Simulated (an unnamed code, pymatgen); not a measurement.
# An unknown phase: cell and symmetry from its lines

A single-phase powder gives the lines below with X-rays of λ = 0.1173 Å. Its formula is CsH2C. Its calculated density is 2.99 g/cm³.

Simulated with pymatgen: kinematic powder X-ray diffraction, neutral independent atoms without anomalous dispersion, Lorentz-polarisation factor of an unpolarised beam without monochromator; isotropic B of 0.9 Å² (Cs), 1.57 Å² (C) and 2.26 Å² (H). Listed are lines of intensity 2 or more between 0° and 3°.

2θ in degrees (relative intensity): 0.912 (18), 1.618 (50), 1.629 (50), 1.772 (85), 1.823 (47), 2.029 (100), 2.220 (5.6), 2.228 (4.8), 2.257 (11), 2.273 (10), 2.374 (18), 2.688 (24), 2.721 (31), 2.734 (32), 2.735 (10)

Q: What are the crystal system, the lattice parameters and the possible space groups?

The lines index on monoclinic axes, where 1/d² = h²a*² + k²b*² + l²c*² + 2hl a*c* cos β*. Least squares over the listed lines gives a*² = 0.039975, b*² = 0.051129, c*² = 0.018396 and 2a*c* cos β* = 0.000397 Å⁻².

```
2θ (°)  1/d² obs     hkl  1/d² calc
 0.912   0.01841     001    0.01840
 1.618   0.05795  1 0 -1    0.05797
 1.629   0.05875     101    0.05877
 1.772   0.06951     011    0.06953
 1.823   0.07357     002    0.07358
 2.029   0.09113     110    0.09110
 2.220   0.10910  1 1 -1    0.10910
 2.228   0.10988     111    0.10990
 2.257   0.11276  1 0 -2    0.11277
 2.273   0.11437     102    0.11435
 2.374   0.12476     012    0.12471
 2.688   0.15993     200    0.15990
 2.721   0.16388  1 1 -2    0.16390
 2.734   0.16545     112    0.16548
 2.735   0.16557     003    0.16557
```

Cell: a = 5.002 Å, b = 4.422 Å, c = 7.373 Å, β = 90.42°; volume 163.1 Å³. Other choices of a and c in the same plane describe the same lattice.

In the true structure no condition holds for general hkl: the lattice is primitive. Further conditions: 0k0: k=2n (conditions on zones mark glide planes, those on rows screw axes). Absences alone leave P2_1 and P2_1/m; intensities must choose among them.

Z = ρV/(1.6605 M) = 2.99 × 163.1/(1.6605 × 146.93) = 2.00, so Z = 2.

Structure used (CsH₂C, P2_1/m (no. 11)):

```
site  atom       x       y       z
  2e    Cs  0.7516     3/4  0.7033
  2e     C  0.7477     3/4  0.2438
  4f     H  0.2532  0.4455  0.8535
```

The structure is made up (other elements in a known structure type) and was relaxed with DFT (PBE) in that symmetry; it need not be stable.

Run times and hardware (CsH2C), all on 4 threads of AMD EPYC 9B45 (Zen 5), shared host:

| program | run | level | atoms | k-mesh | cutoff | wall time |
| --- | --- | --- | --- | --- | --- | --- |
| pymatgen | X-ray powder pattern | – | – | – | – | 0.89 s |
| unnamed code | cell relaxation | PBE | 8 | 6×6×4 | 420 eV | 14 s |

[Logs are printed without paths, hosts, clocks, repeated set-up lines and the standing remarks that a program may print on its own settings, such as how far it seeks lower states.]

[A formula made up here can match a known compound.]
